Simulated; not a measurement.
**W(100) with 4 layers of random W-Ir, 2x2: scattering by chemical disorder**

Wanted: resistance against the alloy's length, first W(100) with 4 layers of random W-Ir, 2x2.

Program: an electronic-structure code. Level of theory: plane-wave DFT, PBE, PAW files; ballistic transport by layer matching (Landauer), zero bias; PAW set soft_1. Results are calculated unless marked as measured.

### Step 1. Starting point

The cell holds 56 atoms: 54 W and 2 Ir. Its edges and angles: a = 6.330 Å, b = 6.330 Å, c = 22.154 Å, α = 90.0°, β = 90.0°, γ = 90.0°. It derives from W. Regions: lead, 40 atoms (40 W); scattering region, 16 atoms (14 W and 2 Ir). The structure is stacked along c, and the current runs across the ab planes.

### Step 2. With 4 alloy layers

In 4 layers a share of 0.125 of the sites is given to Ir at random. The layers about the cell's end stay perfect and serve as the lead. Energies from -0.05 to 0.05 eV in steps of 0.05 eV are too few for the program's thermal sum, so it prints no conductance; for a metal the transmission near the Fermi level serves, at a fraction of the cost.

The input, input.yaml:

```yaml
crystal:
  lattice:
    - [6.3296, 0.0, 0.0]
    - [0.0, 6.3296, 0.0]
    - [0.0, 0.0, 22.1536]
  atoms:
    - { symbol: W, position: [0.0, 0.0, 0.0357142857] }
    - { symbol: W, position: [0.0, 0.5, 0.0357142857] }
    - { symbol: W, position: [0.5, 0.0, 0.0357142857] }
    - { symbol: W, position: [0.5, 0.5, 0.0357142857] }
    - { symbol: W, position: [0.25, 0.25, 0.1071428571] }
    - { symbol: W, position: [0.25, 0.75, 0.1071428571] }
    - { symbol: W, position: [0.75, 0.25, 0.1071428571] }
    - { symbol: W, position: [0.75, 0.75, 0.1071428571] }
    - { symbol: W, position: [0.0, 0.0, 0.1785714286] }
    - { symbol: W, position: [0.0, 0.5, 0.1785714286] }
    - { symbol: W, position: [0.5, 0.0, 0.1785714286] }
    - { symbol: W, position: [0.5, 0.5, 0.1785714286] }
    - { symbol: W, position: [0.25, 0.25, 0.25] }
    - { symbol: W, position: [0.25, 0.75, 0.25] }
    - { symbol: W, position: [0.75, 0.25, 0.25] }
    - { symbol: W, position: [0.75, 0.75, 0.25] }
    - { symbol: W, position: [0.0, 0.0, 0.3214285714] }
    - { symbol: W, position: [0.0, 0.5, 0.3214285714] }
    - { symbol: W, position: [0.5, 0.0, 0.3214285714] }
    - { symbol: W, position: [0.5, 0.5, 0.3214285714] }
    - { symbol: W, position: [0.25, 0.25, 0.3928571429] }
    - { symbol: W, position: [0.25, 0.75, 0.3928571429] }
    - { symbol: W, position: [0.75, 0.25, 0.3928571429] }
    - { symbol: W, position: [0.75, 0.75, 0.3928571429] }
    - { symbol: W, position: [0.0, 0.0, 0.4642857143] }
    - { symbol: W, position: [0.0, 0.5, 0.4642857143] }
    - { symbol: W, position: [0.5, 0.0, 0.4642857143] }
    - { symbol: W, position: [0.5, 0.5, 0.4642857143] }
    - { symbol: W, position: [0.25, 0.25, 0.5357142857] }
    - { symbol: W, position: [0.25, 0.75, 0.5357142857] }
    - { symbol: W, position: [0.75, 0.25, 0.5357142857] }
    - { symbol: W, position: [0.75, 0.75, 0.5357142857] }
    - { symbol: Ir, position: [0.0, 0.0, 0.6071428571] }
    - { symbol: W, position: [0.0, 0.5, 0.6071428571] }
    - { symbol: W, position: [0.5, 0.0, 0.6071428571] }
    - { symbol: Ir, position: [0.5, 0.5, 0.6071428571] }
    - { symbol: W, position: [0.25, 0.25, 0.6785714286] }
    - { symbol: W, position: [0.25, 0.75, 0.6785714286] }
    - { symbol: W, position: [0.75, 0.25, 0.6785714286] }
    - { symbol: W, position: [0.75, 0.75, 0.6785714286] }
    - { symbol: W, position: [0.0, 0.0, 0.75] }
    - { symbol: W, position: [0.0, 0.5, 0.75] }
    - { symbol: W, position: [0.5, 0.0, 0.75] }
    - { symbol: W, position: [0.5, 0.5, 0.75] }
    - { symbol: W, position: [0.25, 0.25, 0.8214285714] }
    - { symbol: W, position: [0.25, 0.75, 0.8214285714] }
    - { symbol: W, position: [0.75, 0.25, 0.8214285714] }
    - { symbol: W, position: [0.75, 0.75, 0.8214285714] }
    - { symbol: W, position: [0.0, 0.0, 0.8928571429] }
    - { symbol: W, position: [0.0, 0.5, 0.8928571429] }
    - { symbol: W, position: [0.5, 0.0, 0.8928571429] }
    - { symbol: W, position: [0.5, 0.5, 0.8928571429] }
    - { symbol: W, position: [0.25, 0.25, 0.9642857143] }
    - { symbol: W, position: [0.25, 0.75, 0.9642857143] }
    - { symbol: W, position: [0.75, 0.25, 0.9642857143] }
    - { symbol: W, position: [0.75, 0.75, 0.9642857143] }
kpoints:
  mp_grid: { grid: [4, 4, 1] }
hamiltonian:
  xc: pbe
  pseudopotentials: { kind: paw, paw: { folder: soft_1 } }
scf:
  occupations: { method: fermi_dirac, width: 0.1 }
output:
  transmission: { leads: [[0, 4]], kmesh: [8, 8], e_range: [-0.05, 0.05], de: 0.05 }
  write_potential: true
  write_density: true
  volumetric_format: npy
```

On the command line:

```
> dft run input.yaml --threads 4 --pin off --max-ram 15360MiB --backend cpu --events-out ev --progress --plain --runs-dir out
```

Numbers of over 12 decimals in the logs are rounded to 6 here.

Log:

```text
Engine: dft, aarch64-unknown-linux-gnu
Pseudopotentials: kind: paw
Pseudopotential: W, paw, valence charge 14, recommended cutoff 420 eV (normal), soft_1/W.paw
Pseudopotential: Ir, paw, valence charge 17, recommended cutoff 420 eV (normal), soft_1/Ir.paw
Functional definition: PBE
  parameter kappa = 0.804
  parameter beta = 0.066725
  exchange = pbe_x(kappa = kappa, mu = beta*pi^2/3)
  correlation = pbe_c(beta = beta)
Crystal: 56 atoms, lattice volume = 887.558 Å³
Basis set: ecut = 420 eV, 17351 PW (Γ)
Bands: 474, of which v1, the nominal top of the filled ones, is band 395 counted from 1 (394 counted from 0)
Symmetry: 32 space group operations
Space group: P4/mmm (ITA 123), of the structure as read, at distance tolerance 9.6e-5 Å
k-points: 6 of 16
Non-local potential: W, projectors of the file, l = 0: 3, l = 1: 2, l = 2: 2, l = 3: 1
Non-local potential: Ir, projectors of the file, l = 0: 3, l = 1: 2, l = 2: 2, l = 3: 1
PAW form: soft (Blöchl's): semilocal exchange-correlation on the pseudo side does not see the compensation charge
PAW one-centre angular grid: W, 590 points (default); XC on 64 Gauss nodes
PAW one-centre angular grid: Ir, 590 points (default); XC on 64 Gauss nodes
Initial density: superposition of atomic densities (chi_scale 0.1, normalization cell, long waves kept (reshape's long-wave potential 0.88 eV rms))
Initial wavefunctions: pseudopotential atomic-orbital guess
Functional: x = pbe(κ = 0.804, μ = 0.219515), c = pbe(β = 0.066725)
SCF iter   1: F=—  HF=-584735.524050 eV  |F-HF|=—  |Δ(HF+E_count)|=         —  Δρ=7.51e-2  dr2=1.07e3  ethr=3.10e-3  ⟨swp⟩=5.2  Hψ=9060  notcnv=0
preconditioner: auto → Kerker (q_TF=auto, 2.676 Å⁻¹)  [metal: Δε(μ)=0.009 eV  Ē_g=5.386 eV  σ=0.100 eV  W_gap=0.02  n_scr=294 (ndim 8)  ℏωp=23.1 eV  f_vac=0.000  D(μ)=31.03/eV (n_scr^D=260)]
SCF iter   2: F=—  HF=-584721.110669 eV  |F-HF|=—  |Δ(HF+E_count)|=    1.44e1  Δρ=4.53e-2  dr2=4.66e2  ethr=3.10e-3  ⟨swp⟩=2.8  Hψ=4382  notcnv=0  defer=28
SCF iter   3: F=—  HF=-584712.488065 eV  |F-HF|=—  |Δ(HF+E_count)|=    8.62e0  Δρ=1.87e-2  dr2=1.07e1  ethr=3.10e-3  ⟨swp⟩=2.7  Hψ=6647  notcnv=0  defer=25
SCF iter   4: F=—  HF=-584711.873030 eV  |F-HF|=—  |Δ(HF+E_count)|=   6.15e-1  Δρ=3.45e-3  dr2=2.61e0  ethr=1.36e-3  ⟨swp⟩=2.7  Hψ=3885  notcnv=0
SCF iter   5: F=—  HF=-584711.829166 eV  |F-HF|=—  |Δ(HF+E_count)|=   4.39e-2  Δρ=2.14e-3  dr2=2.07e-1  ethr=3.30e-4  ⟨swp⟩=1.0  Hψ=2844  notcnv=0
SCF iter   6: F=—  HF=-584711.816592 eV  |F-HF|=—  |Δ(HF+E_count)|=   1.26e-2  Δρ=6.37e-4  dr2=2.16e-2  ethr=2.62e-5  ⟨swp⟩=1.0  Hψ=2844  notcnv=0
SCF iter   7: F=—  HF=-584711.815545 eV  |F-HF|=—  |Δ(HF+E_count)|=   1.05e-3  Δρ=2.30e-4  dr2=3.37e-3  ethr=2.74e-6  ⟨swp⟩=1.0  Hψ=2844  notcnv=0
SCF iter   8: F=—  HF=-584711.815430 eV  |F-HF|=—  |Δ(HF+E_count)|=   1.15e-4  Δρ=5.86e-5  dr2=1.94e-4  ethr=4.27e-7  ⟨swp⟩=1.0  Hψ=2844  notcnv=0
SCF iter   9: F=—  HF=-584711.815315 eV  |F-HF|=—  |Δ(HF+E_count)|=   1.14e-4  Δρ=1.09e-5  dr2=4.40e-6  ethr=2.46e-8  ⟨swp⟩=2.0  Hψ=3013  notcnv=0
SCF iter  10: F=—  HF=-584711.814686 eV  |F-HF|=—  |Δ(HF+E_count)|=   6.30e-4  Δρ=8.22e-7  dr2=1.53e-8  ethr=1.27e-11  ⟨swp⟩=6.5  Hψ=9693  notcnv=0
SCF iter  11: F=-584711.814686 eV  HF=-584711.814686 eV  |F-HF|=5.82e-10  |Δ(HF+E_count)|=   1.05e-9  Δρ=1.65e-7  dr2=7.02e-10  ethr=1.94e-12  ⟨swp⟩=1.0  Hψ=6662  notcnv=0
SCF 1 converged in 11 iterations: F = -584711.814686 eV  dr2 = 7.02e-10
  greatest PAW one-centre occupation: 1.000 electrons in one spin orbital (limit 2), on the Ir atom at site 35 (counted from 0), in its partial waves of l = 0
transmission: 44 of 435 steps passed
transmission: 90 of 435 steps passed
[...]
transmission: 435 of 435 steps passed
SCF converged after 11 iterations
Free energy (F): -584711.814686 eV
Harris-Foulkes:  -584711.814686 eV  (|F-HF|=5.82e-10)
Internal energy: -584710.614364 eV  (E = F + TS)
E sigma→0 (E₀):  -584711.214525 eV
Entropy (-TS):   -1.200322 eV (-21.434 meV/atom)
Fermi energy:    22.488813 eV
--- Per-component energies (eV) ---
  E_band       = -4811.101998
  E_kinetic    = 23849.638861
  E_local      = -32052.132965  (includes V_loc(G=0)·N_el)
  E_nonlocal   = -995.507097
  E_hartree    = 13365.437868
  E_xc         = -14918.177148
  E_vxc        = -13008.229041  (∫ρ·V_xc dr)
  E_paw        = -481734.251872  (= ΣΔE_a)
  E_vpaw       = -9335.756023  (= ΣTr[D̂ρ^β])
  E_aug_tail   = 0.008656  (compensation charges beyond the density's cutoff)
  E_ewald      = -92225.630668
  E_smearing   = -1.200322  (= −TS)
  E_closure    = -0.000000  (closes the sum)
  Σ components = -584711.814686   (vs F -584711.814686, Δ=0.00e0)
--- Band table (eV; the first three rows and the last of 6) ---
  k-point 0: bands = [... 391 lower, 22.4087, 22.4087, 22.4231, 22.4231, 22.4300, 22.4301, 22.5588, 22.5588, ... 75 higher]
  k-point 1: bands = [... 391 lower, 22.2387, 22.2547, 22.3036, 22.3217, 22.3927, 22.4341, 22.4406, 22.5310, ... 75 higher]
  k-point 2: bands = [... 391 lower, 22.3342, 22.5099, 22.5099, 22.6533, 22.6533, 22.7097, 22.7097, 22.8795, ... 75 higher]
  k-point 5: bands = [... 391 lower, 21.7427, 22.3121, 22.3121, 22.5591, 22.5591, 22.8310, 22.8310, 22.8931, ... 75 higher]
--- Transmission ---
  basis      : 349 plane waves across, 29 finite elements along
  points     : 15, standing for a mesh of 8 x 8
  energies   : 3 from -0.050000 to 0.050000 eV about the Fermi level, 0.050000 eV apart; the leads are filled to 0.000000 eV, and channels, transmission and decay are at 0.000000 eV
  crystal 0  : W4, at the sites [0, 4], period 1.5824 Å, over 20.57 Å; its Hamiltonian steps by up to 6.8 meV
    offset         : up to 0.0000 Å between an atom of the period and one for which it stands
    channels       : 5.656250e0 a spin
    conductance    : none, the energies end too early or step too widely for 300 K: set another output.transmission.e_range or a lower de, or, where they end at an eighth of basis.ecutwfc, a higher one
    slowest decay  : 0.0315 /Å at (0.5000, 0.5000)
  junction   : crystal 0 to crystal 0, 2.47 to 23.04 Å
    transmission   : 3.555439e0 a spin
    conductance    : none, the energies end too early or step too widely for 300 K: set another output.transmission.e_range or a lower de, or, where they end at an eighth of basis.ecutwfc, a higher one
```

It took 4.5 min on 4 threads of Arm Neoverse V2, shared host; peak memory 7.7 GiB; 17 min of CPU time.

This step gave:

```yaml
free_energy: -584711.8147 eV
energy_at_zero_smearing: -584711.2145 eV
fermi_energy: 22.49 eV
cell_area: 40.06 Å²
transmission_per_spin_nearest_the_fermi_level: 3.555
open_channels_per_spin_nearest_the_fermi_level: 5.656
step_of_the_lead_s_potential: 6.8 meV
```

Per spin. Table of transmission, zone mean by energy, zero at the Fermi level:

| energy (eV) | transmission, zone mean |
| --- | --- |
| -0.0500 | 3.50 |
| 0.0000 | 3.56 |
| 0.0500 | 3.66 |

Per spin. Open channels, zone mean, lead against energy, zero at the Fermi level:

| energy (eV) | open channels, zone mean, lead |
| --- | --- |
| -0.0500 | 5.03 |
| 0.0000 | 5.66 |
| 0.0500 | 5.53 |

Transmission over k1 and k2. At 0.0000 eV from the Fermi level.

Ten even steps from '0' (0.0) to '9' (10.6):
```
00123210
11145411
32478742
33589853
32478742
11145411
00123210
00133310
```
Columns: k1 (b1) from -0.5 to 0.375; rows upwards: k2 (b2) from -0.5 to 0.375.

Open channels over k1 and k2. At 0.0000 eV from the Fermi level.

Ten even steps from '_' (0.0) to '@' (14.0):
```
..__::::++::::__
..::..++##++..::
::::++@@@@@@++::
++++##@@@@@@##++
::::++@@@@@@++::
..::..++##++..::
..__::::++::::__
__....::++::....
```
Columns: k1 (b1) from -0.5 to 0.375; rows upwards: k2 (b2) from -0.5 to 0.375.

Over the solved energies the transmission per spin lies between 3.50 and 3.66, out of 5.41 channels of the lead on average (up to 5.66).

### Step 3. With 8 alloy layers

In 8 layers a share of 0.125 of the sites is given to Ir at random. A fresh draw is used; the growth of the resistance with length is what counts.

System of this step: W(100) with 8 layers of random W-Ir, 2x2. The cell holds 72 atoms: 68 W and 4 Ir. Cell: a = 6.330 Å, b = 6.330 Å, c = 28.483 Å, α = 90.0°, β = 90.0°, γ = 90.0°. It derives from W. Regions: lead, 40 atoms (40 W); scattering region, 32 atoms (28 W and 4 Ir). The structure is stacked along c, and the current runs across the ab planes.

The input, input.yaml:

```yaml
crystal:
  lattice:
    - [6.3296, 0.0, 0.0]
    - [0.0, 6.3296, 0.0]
    - [0.0, 0.0, 28.4832]
  atoms:
    - { symbol: W, position: [0.0, 0.0, 0.0277777778] }
    - { symbol: W, position: [0.0, 0.5, 0.0277777778] }
    - { symbol: W, position: [0.5, 0.0, 0.0277777778] }
    - { symbol: W, position: [0.5, 0.5, 0.0277777778] }
    - { symbol: W, position: [0.25, 0.25, 0.0833333333] }
    - { symbol: W, position: [0.25, 0.75, 0.0833333333] }
    - { symbol: W, position: [0.75, 0.25, 0.0833333333] }
    - { symbol: W, position: [0.75, 0.75, 0.0833333333] }
    - { symbol: W, position: [0.0, 0.0, 0.1388888889] }
    - { symbol: W, position: [0.0, 0.5, 0.1388888889] }
    - { symbol: W, position: [0.5, 0.0, 0.1388888889] }
    - { symbol: W, position: [0.5, 0.5, 0.1388888889] }
    - { symbol: W, position: [0.25, 0.25, 0.1944444444] }
    - { symbol: W, position: [0.25, 0.75, 0.1944444444] }
    - { symbol: W, position: [0.75, 0.25, 0.1944444444] }
    - { symbol: W, position: [0.75, 0.75, 0.1944444444] }
    - { symbol: W, position: [0.0, 0.0, 0.25] }
    - { symbol: W, position: [0.0, 0.5, 0.25] }
    - { symbol: W, position: [0.5, 0.0, 0.25] }
    - { symbol: W, position: [0.5, 0.5, 0.25] }
    - { symbol: W, position: [0.25, 0.25, 0.3055555556] }
    - { symbol: W, position: [0.25, 0.75, 0.3055555556] }
    - { symbol: Ir, position: [0.75, 0.25, 0.3055555556] }
    - { symbol: W, position: [0.75, 0.75, 0.3055555556] }
    - { symbol: W, position: [0.0, 0.0, 0.3611111111] }
    - { symbol: W, position: [0.0, 0.5, 0.3611111111] }
    - { symbol: W, position: [0.5, 0.0, 0.3611111111] }
    - { symbol: W, position: [0.5, 0.5, 0.3611111111] }
    - { symbol: W, position: [0.25, 0.25, 0.4166666667] }
    - { symbol: W, position: [0.25, 0.75, 0.4166666667] }
    - { symbol: W, position: [0.75, 0.25, 0.4166666667] }
    - { symbol: W, position: [0.75, 0.75, 0.4166666667] }
    - { symbol: W, position: [0.0, 0.0, 0.4722222222] }
    - { symbol: W, position: [0.0, 0.5, 0.4722222222] }
    - { symbol: W, position: [0.5, 0.0, 0.4722222222] }
    - { symbol: W, position: [0.5, 0.5, 0.4722222222] }
    - { symbol: Ir, position: [0.25, 0.25, 0.5277777778] }
    - { symbol: W, position: [0.25, 0.75, 0.5277777778] }
    - { symbol: W, position: [0.75, 0.25, 0.5277777778] }
    - { symbol: W, position: [0.75, 0.75, 0.5277777778] }
    - { symbol: W, position: [0.0, 0.0, 0.5833333333] }
    - { symbol: W, position: [0.0, 0.5, 0.5833333333] }
    - { symbol: W, position: [0.5, 0.0, 0.5833333333] }
    - { symbol: W, position: [0.5, 0.5, 0.5833333333] }
    - { symbol: W, position: [0.25, 0.25, 0.6388888889] }
    - { symbol: W, position: [0.25, 0.75, 0.6388888889] }
    - { symbol: Ir, position: [0.75, 0.25, 0.6388888889] }
    - { symbol: W, position: [0.75, 0.75, 0.6388888889] }
    - { symbol: W, position: [0.0, 0.0, 0.6944444444] }
    - { symbol: W, position: [0.0, 0.5, 0.6944444444] }
    - { symbol: W, position: [0.5, 0.0, 0.6944444444] }
    - { symbol: Ir, position: [0.5, 0.5, 0.6944444444] }
    - { symbol: W, position: [0.25, 0.25, 0.75] }
    - { symbol: W, position: [0.25, 0.75, 0.75] }
    - { symbol: W, position: [0.75, 0.25, 0.75] }
    - { symbol: W, position: [0.75, 0.75, 0.75] }
    - { symbol: W, position: [0.0, 0.0, 0.8055555556] }
    - { symbol: W, position: [0.0, 0.5, 0.8055555556] }
    - { symbol: W, position: [0.5, 0.0, 0.8055555556] }
    - { symbol: W, position: [0.5, 0.5, 0.8055555556] }
    - { symbol: W, position: [0.25, 0.25, 0.8611111111] }
    - { symbol: W, position: [0.25, 0.75, 0.8611111111] }
    - { symbol: W, position: [0.75, 0.25, 0.8611111111] }
    - { symbol: W, position: [0.75, 0.75, 0.8611111111] }
    - { symbol: W, position: [0.0, 0.0, 0.9166666667] }
    - { symbol: W, position: [0.0, 0.5, 0.9166666667] }
    - { symbol: W, position: [0.5, 0.0, 0.9166666667] }
    - { symbol: W, position: [0.5, 0.5, 0.9166666667] }
    - { symbol: W, position: [0.25, 0.25, 0.9722222222] }
    - { symbol: W, position: [0.25, 0.75, 0.9722222222] }
    - { symbol: W, position: [0.75, 0.25, 0.9722222222] }
    - { symbol: W, position: [0.75, 0.75, 0.9722222222] }
kpoints:
  mp_grid: { grid: [4, 4, 1] }
hamiltonian:
  xc: pbe
  pseudopotentials: { kind: paw, paw: { folder: soft_1 } }
scf:
  occupations: { method: fermi_dirac, width: 0.1 }
output:
  transmission: { leads: [[0, 4]], kmesh: [8, 8], e_range: [-0.05, 0.05], de: 0.05 }
  write_potential: true
  write_density: true
  volumetric_format: npy
```

Log:

```text
[...]
Crystal: 72 atoms, lattice volume = 1141.146 Å³
Basis set: ecut = 420 eV, 22299 PW (Γ)
Bands: 612, of which v1, the nominal top of the filled ones, is band 510 counted from 1 (509 counted from 0)
Symmetry: 1 space group operations
[...]
k-points: 10 of 16 (time reversal used)
[...]
SCF iter   1: F=—  HF=-754013.622742 eV  |F-HF|=—  |Δ(HF+E_count)|=         —  Δρ=7.21e-2  dr2=1.53e3  ethr=3.10e-3  ⟨swp⟩=5.1  Hψ=18809  notcnv=0
[...]
SCF iter  10: F=-753987.628950 eV  HF=-753987.628951 eV  |F-HF|=4.16e-8  |Δ(HF+E_count)|=   1.90e-7  Δρ=6.81e-7  dr2=4.46e-8  ethr=9.80e-12  ⟨swp⟩=7.3  Hψ=16924  notcnv=0
SCF 1 converged in 10 iterations: F = -753987.628950 eV  dr2 = 4.46e-8
[...]
transmission: 136 of 1360 steps passed
transmission: 272 of 1360 steps passed
[...]
transmission: 1360 of 1360 steps passed
SCF converged after 10 iterations
Free energy (F): -753987.628950 eV
[...]
Internal energy: -753986.120413 eV  (E = F + TS)
E sigma→0 (E₀):  -753986.874682 eV
Entropy (-TS):   -1.508538 eV (-20.952 meV/atom)
Fermi energy:    22.462028 eV
[...]
--- Band table (eV; the first three rows and the last of 10) ---
  k-point 0: bands = [... 506 lower, 22.3296, 22.3653, 22.4758, 22.5198, 22.5459, 22.5662, 22.5900, 22.6108, ... 98 higher]
  k-point 1: bands = [... 506 lower, 22.2711, 22.2832, 22.3170, 22.3396, 22.3666, 22.3856, 22.4139, 22.4421, ... 98 higher]
  k-point 2: bands = [... 506 lower, 22.3962, 22.4441, 22.4751, 22.4954, 22.5145, 22.5504, 22.6204, 22.6549, ... 98 higher]
  k-point 9: bands = [... 506 lower, 22.3615, 22.3758, 22.4383, 22.6086, 22.8177, 22.8257, 22.8475, 22.9136, ... 98 higher]
--- Transmission ---
  basis      : 349 plane waves across, 40 finite elements along
  points     : 34, standing for a mesh of 8 x 8
[...]
channels       : 5.031250e0 a spin
[...]
slowest decay  : 0.0399 /Å at (0.5000, 0.5000)
  junction   : crystal 0 to crystal 0, 0.70 to 27.60 Å
    transmission   : 2.744352e0 a spin
[...]
```

The job ended after 16 min (4 threads; peak memory 8 GiB; 62 min of CPU time).

This step gave:

| Property | Result |
| --- | --- |
| free energy | -753987.6290 eV |
| energy at zero smearing | -753986.8747 eV |
| Fermi energy | 22.46 eV |
| transmission per spin nearest the Fermi level | 2.744 |
| open channels per spin nearest the Fermi level | 5.031 |
| step of the lead's potential | 17.1 meV |

Per spin. The transmission, zone mean by energy, zero at the Fermi level:

| energy (eV) | transmission, zone mean |
| --- | --- |
| -0.0500 | 2.77 |
| 0.0000 | 2.74 |
| 0.0500 | 2.82 |

Over the solved energies the transmission per spin lies between 2.74 and 2.82, out of 5.11 channels of the lead on average (up to 5.66).

(Continued in part 2 of 2.)

[Logs are printed without paths, hosts, clocks, repeated set-up lines and the standing remarks that a program may print on its own settings, such as how far it seeks lower states.]

[Hosts, paths, dates, database ids (printed as entryN), source tags and the programs' standing remarks are cut or masked in the printed files.]
